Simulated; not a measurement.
# H-type MoSe2 bilayer (3R stacking): gap against applied field, fitted and tested on a withheld row

System: H-type MoSe2 bilayer (3R stacking), 4 Se and 2 Mo in the cell. Cell as run: a = 3.283, b = 3.283, c = 27.733 Å, angles 90.0, 90.0, 120.0°, 6 atoms. From the study “H-type MoSe2 bilayer (3R stacking) in a perpendicular field”.

Method: plane-wave DFT, PBE-D4, built-in PAW; response to a field along the normal, atoms held. The program's warnings: xc potential rough in thin density. Semilocal functionals give gaps that are too small, and excitons are not included. The field series itself is without spin-orbit coupling.

The smaller of the gaps on the path and on the k-mesh, counted as 0 under 0.03 eV.

The table, with one value held back:

| applied field (V/Å) | gap (eV) |
| --- | --- |
| -0.3 | 1.0661 |
| -0.1 | 1.1143 |
| 0 | ? |
| 0.1 | 1.1333 |
| 0.5 | 1.0749 |

Choose a law, fit it, and give the withheld gap (applied field = 0 V/Å).

**Law.** A field shifts band edges to first order where they sit on different layers and to second order through mixing, so the gap is fitted as a parabola in the field. In symbols, E_g = c0 + c1 F + c2 F², with gap in eV.

**Fit.** Least squares on 4 rows gives c0 = 1.12778, c1 = 0.0894 and c2 = -0.39.

| applied field (V/Å) | computed | fit | computed − fit |
| --- | --- | --- | --- |
| -0.3 | 1.0661 | 1.06586 | 0.00024 |
| -0.1 | 1.1143 | 1.11494 | -0.00064 |
| 0.1 | 1.1333 | 1.13282 | 0.00048 |
| 0.5 | 1.0749 | 1.07498 | -0.00008 |

The linear term is 0.0894 eV per V/Å and the quadratic one -0.39 eV per (V/Å)².

**Prediction.** At applied field = 0 V/Å the law predicts 1.12778 eV. The computed value is 1.1278 eV, within one unit of its last digit of the prediction. The row lies between fitted rows, so this is an interpolation.

Wall times in the study that this comes from, which may hold more runs than are used here (PBE-D4, MoSe2, 6 atoms, k-mesh 18×18×1, cutoff 420 eV), all on 4 threads of Intel Xeon Platinum 8559C (Emerald Rapids), shared host:

| run | runs | wall time |
| --- | --- | --- |
| SCF, bands and DOS | 2 | 23 to 26 s each |
| SCF and bands | 3 | 14 to 16 s each |

[Hosts, paths, dates, database ids (printed as entryN), source tags and the programs' standing remarks are cut or masked in the printed files.]

[Maps of the electrostatic potential energy from the program leave out the sawtooth potential of an applied field or a dipole correction, so their vacuum need not be flat; planar profiles and work functions include it.]
